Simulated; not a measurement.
# Random alloy of the tetragonal HfO2 with Si on Hf sites line, x = 0.0625 (96 atoms), relaxed: mesh and functional compared

Which bonds does the relaxation leave, and how do the Kohn-Sham gap, forces and pressure change with k-mesh and functional?

Calculated with an electronic-structure code: Kohn-Sham DFT, PBE, PAW (set soft_2), plane waves; cutoff 420 eV, k-mesh 2×2×2, fermi-dirac smearing of 0.025 eV.

**The cell**

The cell holds 96 atoms: 30 Hf, 64 O and 2 Si. Cell: a = 10.109 Å, b = 10.109 Å, c = 10.414 Å, α = 90.0°, β = 90.0°, γ = 90.0°. It derives from HfO2 (tetragonal HfO2 with Si on Hf sites) and SiO2, repeated 2×2×2. Tetragonal HfO2 with Si on Hf sites: 96 atoms, 2 of 32 Hf sites given to Si at random, cell and internal coordinates interpolated linearly between the end members (Vegard's rule); not relaxed, displaced by a Gaussian of 0.02 Å. Lattice constants are starting values near those of PBE.

Cell and atoms were relaxed with PBE. The walk converged after 15 steps by the program's count, with a largest force component of 0.00308 eV/Å; it began at an r.m.s. force component of 0.62 eV/Å. The edges went from 10.109, 10.109, 10.414 to 10.280, 10.157, 10.634 Å, and the volume from 11.086 to 11.492 Å³ an atom (+3.7 %).

The input of the reference single point:

```yaml
crystal:
  lattice:
    - [10.27586, -0.13005, -0.26089]
    - [-0.13005, 10.1439, 0.50702]
    - [-0.26875, 0.5223, 10.61808]
  atoms:
    - { symbol: Hf, position: [0.25159, 0.36642, 0.11418] }
    - { symbol: Hf, position: [0.21846, 0.13801, 0.38803] }
    - { symbol: O, position: [0.16331, 0.02267, 0.04876] }
    - { symbol: O, position: [0.11116, 0.01475, 0.29045] }
    [... 90 atom lines left out ...]
    - { symbol: O, position: [0.6443, 0.7291, 0.96041] }
    - { symbol: O, position: [0.58437, 0.78269, 0.69945] }
kpoints:
  mp_grid: { grid: [2, 2, 2] }
hamiltonian:
  xc: pbe
scf:
  occupations: { method: fermi_dirac, width: 0.025 }
output:
  forces: true
  stress: true
  populations: true
  dos:
    method: { smearing: { sigma: 0.08 } }
    de: 0.05
    projected: { site_lists: { Hf: [Hf], O: [O], Si: [Si] } }
  eigenvalues: true
  write_density: true
  write_potential: true
  volumetric_format: npy
```

**Bonds after relaxation**

Bonds by pair of elements; cutoffs follow the first minimum of g(r), held within bounds set by covalent radii, and pairs that aren't listed don't count as bonded:

| pair A-B | cutoff (Å) | bonds | mean length (Å) | spread (Å) | shortest (Å) | B about A | A about B |
| --- | --- | --- | --- | --- | --- | --- | --- |
| O-Hf | 2.83 | 214 | 2.19 | 0.145 | 1.98 | 3.34 | 7.13 |
| O-Si | 2.08 | 8 | 1.69 | 0.005 | 1.68 | 0.125 | 4 |

How many atoms have how many bonded neighbours:

| element | mean | 3 | 4 | 7 | 8 |
| --- | --- | --- | --- | --- | --- |
| Hf | 7.13 | 0 | 0 | 26 | 4 |
| O | 3.47 | 34 | 30 | 0 | 0 |
| Si | 4 | 0 | 2 | 0 | 0 |

**Levels of theory**

Single points at the relaxed geometry:

```
functional  k-mesh  Kohn-Sham gap (eV)  pressure (GPa)  r.m.s. force component (eV/Å)  SCF cycles   time
       PBE   2×2×2               4.495            0.00                          0.001           9  7.4 s
       PBE   3×3×2               4.498            0.00                          0.001           9   11 s
       PBE   1×1×1               4.507            0.04                          0.011           9  3.4 s
     HSE06   1×1×1               6.182           -5.74                          0.090          19   58 s
    r2SCAN   2×2×2               4.994           -5.74                          0.063          10   11 s
    PBEsol   2×2×2               4.401           -7.17                          0.047          10  7.8 s
```

The gap is that between the highest filled and lowest empty Kohn-Sham level on the run's k-points. Cutoffs: 420 eV for PBE, HSE06 and PBEsol; 500 eV for r2SCAN.

**Findings**

The relaxation changed a cell angle by 5.7°, the edge ratios by 1.6 % and moved atoms by 0.33 Å r.m.s., so the cell may have left the structure that it is named for. The Kohn-Sham gap is 4.50 eV with PBE on the 2×2×2 mesh and 4.50 eV on 3×3×2. On the 1×1×1 mesh HSE06 changes the gap by +1.67 eV against PBE. Carrying that shift over to the 3×3×2 mesh gives 4.50 + 1.67 = 6.17 eV, an estimate that takes the shift to be alike at all k-points. On the reference's mesh the gap changes with r2SCAN by +0.50 eV and PBEsol by -0.09 eV. Against the reference the pressure changes with r2SCAN by -5.7 GPa and PBEsol by -7.2 GPa; a negative change means a smaller volume than PBE would take. The denser mesh moves the energy by +0.0 meV/atom and the pressure by +0.00 GPa.

Limits: All single points share the geometry relaxed with PBE. One random arrangement of the atoms on their sites. Spin–orbit coupling is left out, which matters for the levels of the heavy elements. In some runs the program notes that the exchange threshold is loose for the stress and the SCF threshold is loose for the stress.

Wall times in the study that this comes from, which may hold more runs than are used here (Hf15SiO32, 96 atoms), all on 1 × NVIDIA H100 80GB HBM3 with 5 threads of AMD EPYC 7R13 (Zen 3), shared host:

| run | level | k-mesh | cutoff | wall time |
| --- | --- | --- | --- | --- |
| SCF | PBE | 2×2×2 | 420 eV | 6 s |
| cell relaxation | PBE | 2×2×2 | 420 eV | 56 s |
| SCF and DOS | PBE | 2×2×2 | 420 eV | 7.4 s |
| SCF and DOS | PBE | 3×3×2 | 420 eV | 11 s |
| SCF and DOS | PBE | 1×1×1 | 420 eV | 3.4 s |
| SCF and DOS | HSE06 | 1×1×1 | 420 eV | 58 s |
| SCF and DOS | r2SCAN | 2×2×2 | 500 eV | 11 s |
| SCF and DOS | PBEsol | 2×2×2 | 420 eV | 7.8 s |

[Logs are printed without paths, hosts, clocks, repeated set-up lines and the standing remarks that a program may print on its own settings, such as how far it seeks lower states.]

[Hosts, paths, dates, database ids (printed as entryN), source tags and the programs' standing remarks are cut or masked in the printed files.]
